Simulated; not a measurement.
# PtS2/PtS2 (1T bilayer): band gap by G0W0 on PBE

Wanted: the fundamental gap of PtS2/PtS2 (1T bilayer) with a many-body correction, and what it costs.

Program: an electronic-structure code. Level of theory: PBE, then G0W0 on it, plane waves, PAW. Results are calculated unless marked as measured.

Most raw output is cut from this account.

## Step 1: Set-up

The cell holds 6 atoms: 2 Pt and 4 S. Cell: a = 3.570 Å, b = 3.570 Å, c = 43.100 Å, α = 90.0°, β = 90.0°, γ = 120.0°. Regions: layer 1 (PtS2), 3 atoms (1 Pt and 2 S); layer 2 (PtS2), 3 atoms (1 Pt and 2 S). Vacuum lies along c.

The start is a generated structure, not a measured one. At the settings of the band run the largest force is still 0.08 eV/Å. Spin-orbit coupling is left out unless a step names it. The Coulomb interaction is cut off across the vacuum.

## Step 2: Relaxation

A relaxation at this level of theory: leftover forces would pass straight into the levels.

This step: DFT, PBE-D3(BJ), plane waves, PAW; PAW set soft_1.

The input, input.yaml:

```yaml
crystal:
  lattice:
    - [3.57, 0.0, 0.0]
    - [-1.785, 3.0917106915, 0.0]
    - [0.0, 0.0, 43.1]
  atoms:
    - { symbol: Pt, position: [0.0, 0.0, 0.4364269142] }
    - { symbol: S, position: [0.3333333333, 0.6666666667, 0.4651972158] }
    - { symbol: S, position: [0.6666666667, 0.3333333333, 0.4076566125] }
    - { symbol: Pt, position: [0.6666666667, 0.3333333333, 0.5635730858] }
    - { symbol: S, position: [0.0, 0.0, 0.5923433875] }
    - { symbol: S, position: [0.3333333333, 0.6666666667, 0.5348027842] }
  periodic: [true, true, false]
kpoints:
  mp_grid: { grid: [9, 9, 1] }
hamiltonian:
  xc: pbe
  dispersion: d3bj
  pseudopotentials: { kind: paw, paw: { folder: soft_1 } }
scf:
  occupations: { method: fermi_dirac, width: 0.02 }
relax:
  f_tol: 0.01
  max_steps: 100
  cell: {}
```

Run with:

```
$ dft run input.yaml --threads 4 --pin off --max-ram 17510MiB --backend cpu --events-out ev --progress --plain --runs-dir out
```

It took 19 s on 4 threads of Arm Neoverse V2, shared host; peak memory 0.83 GiB.

Step by step:

```csv
step,energy less that of the first step (eV),largest force component (eV/Å),volume (Å³)
1,0.0000,0.5750,475.71
2,-0.0856,0.1702,473.75
3,-0.0950,0.0956,472.35
4,-0.0982,0.0215,470.63
5,-0.0995,0.0023,468.22
6*,-0.0990,0.0022,468.22
```

Relaxation steps marked * repeat the geometry before them on a plane-wave basis chosen anew for their cell, so energy and pressure can jump there.

The run keeps the 12 symmetry operations that it works with, so distortions that break them were not tested.

```
cell as run  before  after  change
      a (Å)   3.570  3.542  -0.8 %
      b (Å)   3.570  3.542  -0.8 %
```

The atoms that moved most (Å, along periodic axes as changes of fractional coordinates times the final cell, across vacuum about the mean position):

```csv
atom,dx,dy,dz,length
S5,0.000,0.000,0.245,0.245
S3,0.000,0.000,-0.245,0.245
S6,0.000,0.000,0.245,0.245
S2,0.000,0.000,-0.245,0.245
Pt1,0.000,0.000,-0.243,0.243
Pt4,0.000,0.000,0.243,0.243
```

The relaxed structure:

```cif
data_structure
_symmetry_space_group_name_H-M 'P 1'
_symmetry_Int_Tables_number 1
_cell_length_a 3.5418
_cell_length_b 3.5418
_cell_length_c 43.1000
_cell_angle_alpha 90.000
_cell_angle_beta 90.000
_cell_angle_gamma 120.000
_cell_volume 468.22
loop_
_atom_site_label
_atom_site_type_symbol
_atom_site_fract_x
_atom_site_fract_y
_atom_site_fract_z
_atom_site_occupancy
Pt1 Pt 0.00000 0.00000 0.43078 1
S2 S 0.33333 0.66667 0.45952 1
S3 S 0.66667 0.33333 0.40197 1
Pt4 Pt 0.66667 0.33333 0.56922 1
S5 S 0.00000 0.00000 0.59803 1
S6 S 0.33333 0.66667 0.54048 1
```

## Step 3: Bands along the symmetry lines

The cheap functional maps the bands first; the places of the edges decide which points the dearer methods must see.

This step: DFT, PBE, plane waves, PAW; PAW set soft_1.

The cell differs from the one that the last finished run ended in (c 43.100 → 40.100 Å).

The input, input.yaml:

```yaml
crystal:
  lattice:
    - [3.5417747364, 0.0, 0.0]
    - [-1.7708873682, 3.0672668962, 0.0]
    - [0.0, 0.0, 40.1]
  atoms:
    - { symbol: Pt, position: [0.0, 0.0, 0.4256054526] }
    - { symbol: S, position: [0.3333333333, 0.6666666667, 0.4564877211] }
    - { symbol: S, position: [0.6666666667, 0.3333333333, 0.3946375626] }
    - { symbol: Pt, position: [0.6666666667, 0.3333333333, 0.5743945474] }
    - { symbol: S, position: [0.0, 0.0, 0.6053624374] }
    - { symbol: S, position: [0.3333333333, 0.6666666667, 0.5435122789] }
  periodic: [true, true, false]
kpoints:
  mp_grid: { grid: [6, 6, 1] }
  band_path:
    path:
      - [0, 0, 0]
      - [0.5, 0, 0]
      - [0.3333333333333, 0.3333333333333, 0]
      - [0, 0, 0]
    npoints: 10
hamiltonian:
  xc: pbe
  pseudopotentials: { kind: paw, paw: { folder: soft_1 } }
scf:
  occupations: { method: fermi_dirac, width: 0.02 }
  n_extra_bands: 6
output:
  eigenvalues: true
  forces: true
  stress: true
  write_density: true
  write_potential: true
  elf: true
  volumetric_format: npy
```

It took 5.6 s on 4 threads; peak memory 0.78 GiB; 22 s of CPU time.

Numbers from this step:

- filled bands: 30
- gap: 1.340 eV
- valence top at: k = (0.100, 0.100, 0.000)
- conduction bottom at: k = (0.250, 0.000, 0.000)
- least direct gap: 1.493 eV
- cell height: 40.1 Å
- thickness between outer atoms: 8.450 Å
- ionisation potential (top face): 6.023 eV
- electron affinity (top face): 4.683 eV

The gap is indirect, with the least direct gap 0.15 eV higher.

The electronic bands at the labelled points (eV, zero at the top of the highest nominally filled band):

| point | band 27 | band 28 | band 29 | band 30 | band 31 | band 32 | band 33 | band 34 |
| --- | --- | --- | --- | --- | --- | --- | --- | --- |
| Γ | -0.61 | -0.56 | -0.56 | -0.51 | 2.87 | 2.87 | 2.95 | 2.95 |
| halfway | -0.69 | -0.68 | -0.61 | -0.21 | 1.34 | 1.68 | 2.43 | 2.52 |
| M | -2.11 | -1.98 | -1.87 | -1.56 | 2.45 | 2.63 | 2.67 | 2.74 |
| halfway | -1.60 | -1.32 | -1.13 | -0.97 | 1.90 | 2.05 | 2.27 | 2.43 |
| K | -1.23 | -1.03 | -1.03 | -0.83 | 1.73 | 1.83 | 1.83 | 1.98 |
| halfway | -0.94 | -0.71 | -0.44 | -0.13 | 1.67 | 1.75 | 1.87 | 2.05 |
| Γ | -0.61 | -0.56 | -0.56 | -0.51 | 2.87 | 2.87 | 2.95 | 2.95 |

Electrostatic potential energy in the ca plane at fractional y = 0.000, with atoms of Pt and S within 0.2 Å of it. With pseudopotentials it is smooth inside the atoms' cores, unlike the true potential.

Ten even steps from '0' (-51 eV) to '9' (0 eV), each cell a mean:
```
99999999999999999999960000389999999999999720
99999999999999999999984102789999999999999863
99999999999999999999988777889999999998888888
99999999999999999998888998888999999988877789
99999999999999999998888999888999999988777789
99999999999999999999888888888999999988887888
99999999999999999999987446899999999999998876
99999999999999999999972000589999999999999840
99999999999999999999960000289999999999999611
```
Columns run along c (16.0 Å, from fractional 0.21 to 0.61 of the cell; values clipped at the 3rd and 97th percentile), rows up along a (3.5 Å). Atoms in or near the plane, at fractional coordinates: Pt at (0.43, 0.00), S at (0.61, 0.00).

Valence density in the ca plane at fractional y = 0.000, with atoms of Pt and S within 0.2 Å of it. It is the smooth field of the valence electrons, not physical close to the nuclei.

Ten steps, logarithmic in the rise over the least value, from '0' (0 e/Å³) to '9' (11 e/Å³), each cell a mean:
```
00000000000000000001247998631000000000012344
00000000000000000001235776421100000011122344
00000000000000000011233443322100000122233333
00000000000000000012332222332210001233344332
00000000000000000012332222332210001233444432
00000000000000000012233333332110001123333332
00000000000000000001234554321100000112222334
00000000000000000001236887521000000001112345
00000000000000000001248999631000000000012343
```
Columns run along c (16.0 Å, from fractional 0.21 to 0.61 of the cell), rows up along a (3.5 Å). Atoms in or near the plane, at fractional coordinates: Pt at (0.43, 0.00), S at (0.61, 0.00).

## Step 4: G0W0 on the 6×6×1 mesh

G0W0 replaces the xc potential by the self-energy, built once from these orbitals. Only a window of levels is corrected, while the sums run over the empty bands that the input names. This step takes PAW set soft_1 files.

This step: G0W0 on PBE, plane waves, PAW; PAW set soft_1.

input.yaml, the sections that differ from step 3:

```yaml
kpoints:
  mp_grid: { grid: [6, 6, 1] }
scf:
  occupations: { method: fixed }
  convergence: { dr2_threshold: 1.0e-10 }
gw:
  n_empty_bands: 642
  ecut_chi: 75.0
  qp_bands: [v2, c2]
  qp_kpoints: band_edges
  screening: { model: contour_deformation }
# crystal, hamiltonian: as in step 3
# output: removed
```

The job ended after 7.2 min (4 threads; peak memory 4.9 GiB).

This step gave:

- bands summed: 672
- plane waves in the screening matrix: 699
- q-points in the mesh: 36
- G0W0 gap on the mesh: 2.480 eV
- k of the valence top: 0, 0.1667, 0
- k of the conduction bottom: 0, 0.1667, 0
- starting gap on the mesh: 1.676 eV
- Z at the valence top: 0.7192
- Z at the conduction bottom: 0.7329
- least direct G0W0 gap on the computed points: 2.480 eV

The gap on the mesh goes from 1.68 eV to 2.48 eV, a correction of +0.80 eV. Between the two edge states, bare exchange in place of the xc potential would open the gap by 5.82 eV, and correlation takes back 5.01 eV. The start differs from the 1.34 eV found before because this mesh misses an edge.

Limits: finite bands, cutoff and mesh; coarse mesh for a sheet; no spin polarisation; d states lean on the start; no spin-orbit coupling. v1 is the top filled band, c1 the lowest empty one. Levels before and after the correction, in eV, zero at the valence-band top of each column:

```csv
,conduction bottom,valence top
Kohn-Sham,1.68,0.00
G0W0,2.48,0.00
```

```csv
,level,occupation,energy (eV)
Kohn-Sham,(0 0.167 0) v2,2,-0.400
Kohn-Sham,(0 0.167 0) v1,2,0.000
Kohn-Sham,(0 0.167 0) c1,0,1.676
Kohn-Sham,(0 0.167 0) c2,0,1.847
G0W0,(0 0.167 0) v2,2,-0.462
G0W0,(0 0.167 0) v1,2,0.000
G0W0,(0 0.167 0) c1,0,2.480
G0W0,(0 0.167 0) c2,0,2.683
```

How the two edges are built up, in eV (the quasiparticle level is the starting level plus Σx plus Σc less Vxc):

```
 run               edge  start      Σx     Σc     Vxc     Z     QP
G0W0        valence top  -6.04  -21.36   2.22  -18.90  0.72  -6.28
G0W0  conduction bottom  -4.36  -16.19  -2.79  -19.54  0.73  -3.80
```

## Step 5: Spin-orbit coupling

Spin-orbit coupling can split or shift the edges; a non-collinear run measures by how much.

This step: DFT, PBE with spin-orbit coupling, plane waves, PAW; PAW set soft_1.

input.yaml: that of step 4 with these lines changed.

```diff
@@ -15,13 +15,23 @@
   mp_grid: { grid: [6, 6, 1] }
+  band_path:
+    path:
+      - [0.0, 0.0, 0.0]
+      - [0.5, 0.0, 0.0]
+      - [0.3333333333, 0.3333333333, 0.0]
+      - [0.1, 0.1, 0.0]
+      - [0.25, 0.0, 0.0]
+      - [0.2, 0.0, 0.0]
+    npoints: 1
 hamiltonian:
   xc: pbe
-  pseudopotentials: { kind: paw, paw: { folder: soft_1 } }
+  pseudopotentials: { kind: paw_fr, paw: { folder: soft_1 } }
 scf:
   occupations: { method: fixed }
-  convergence: { dr2_threshold: 1.0e-10 }
-gw:
-  n_empty_bands: 642
-  ecut_chi: 75.0
-  qp_bands: [v2, c2]
-  qp_kpoints: band_edges
-  screening: { model: contour_deformation }
+  n_extra_bands: 12
+magnetization:
+  noncollinear: true
+  spin_orbit: true
+output:
+  eigenvalues: true
+  forces: true
+  stress: true
```

Wall time 24 s (4 threads); peak memory 1.9 GiB.

This step gave:

```
gap                             : 1.362 eV
valence top at                  : k = (0.100, 0.100, 0.000)
conduction bottom at            : k = (0.250, 0.000, 0.000)
least direct gap                : 1.495 eV
cell height                     : 40.1 Å
thickness between outer atoms   : 8.450 Å
ionisation potential (top face) : 6.006 eV
electron affinity (top face)    : 4.644 eV
```

The gap stands +0.02 eV against PBE.

With spin-orbit coupling the PBE gap goes from 1.340 eV to 1.362 eV, a change of +0.022 eV, read at the same corners and edge points and on the mesh. Added to the G0W0 gap, 2.480 eV, it gives 2.502 eV.

## Step 6: What came out

```
PBE gap                    : 1.34 eV, indirect
G0W0 gap on the mesh       : 2.48 eV, from k = (0.000, 0.167, 0.000) to k = (0.000, 0.167, 0.000)
with the spin-orbit change : 2.50 eV
GW settings                : 6×6×1 mesh, 642 empty bands, screening to 75 eV, PAW set soft_1 files
known limits               : not at the basis limit; coarse mesh for a sheet; no spin polarisation; d states lean on the start
```

What this shows: The starting gap on the GW mesh lies 0.34 eV above that of the first step, which used other files or more points, so the gap over the zone is lower by roughly that much. The correction moves the gap on the mesh from 1.68 eV to 2.48 eV (+0.80 eV): the valence edge shifts by −0.24 eV and the conduction edge by +0.56 eV on the run's own scale; in a sheet such absolute shifts are far from their band limit. Z is 0.72 and 0.73 at the edges, as usual for well-defined quasiparticles. The GW step took 7.2 min, about 77 times the 5.6 s of the PBE step. The run is at finite bands, cutoff and mesh; with a second rung (289 bands and 41 eV gave 2.42 eV, 672 bands and 75 eV 2.48 eV), a line in one over the bands estimates the limit at 2.52 eV on this mesh. The mesh in the plane is coarse for a sheet; gap and any exciton binding can still move on denser ones. The runs have no spin polarisation. For a closed low-spin shell that is the natural state; where a d or f shell is open it is a constraint, and the gap is then not the crystal's own. With d states at the gap, one-shot GW leans hard on its start.

[Paths, hosts, dates, memory and timing lines, banners, echoed tables and standing remarks are left out of the program output.]

[Logs are printed without paths, hosts, clocks, repeated set-up lines and the standing remarks that a program may print on its own settings, such as how far it seeks lower states.]

[Runs of the session that timed out or met a known fault of the program may be left out.]

[Cells called generated may have been cut or substituted from an entry of the Crystallography Open Database or the Materials Project.]

[Hosts, paths, dates, database ids (printed as entryN), source tags and the programs' standing remarks are cut or masked in the printed files.]
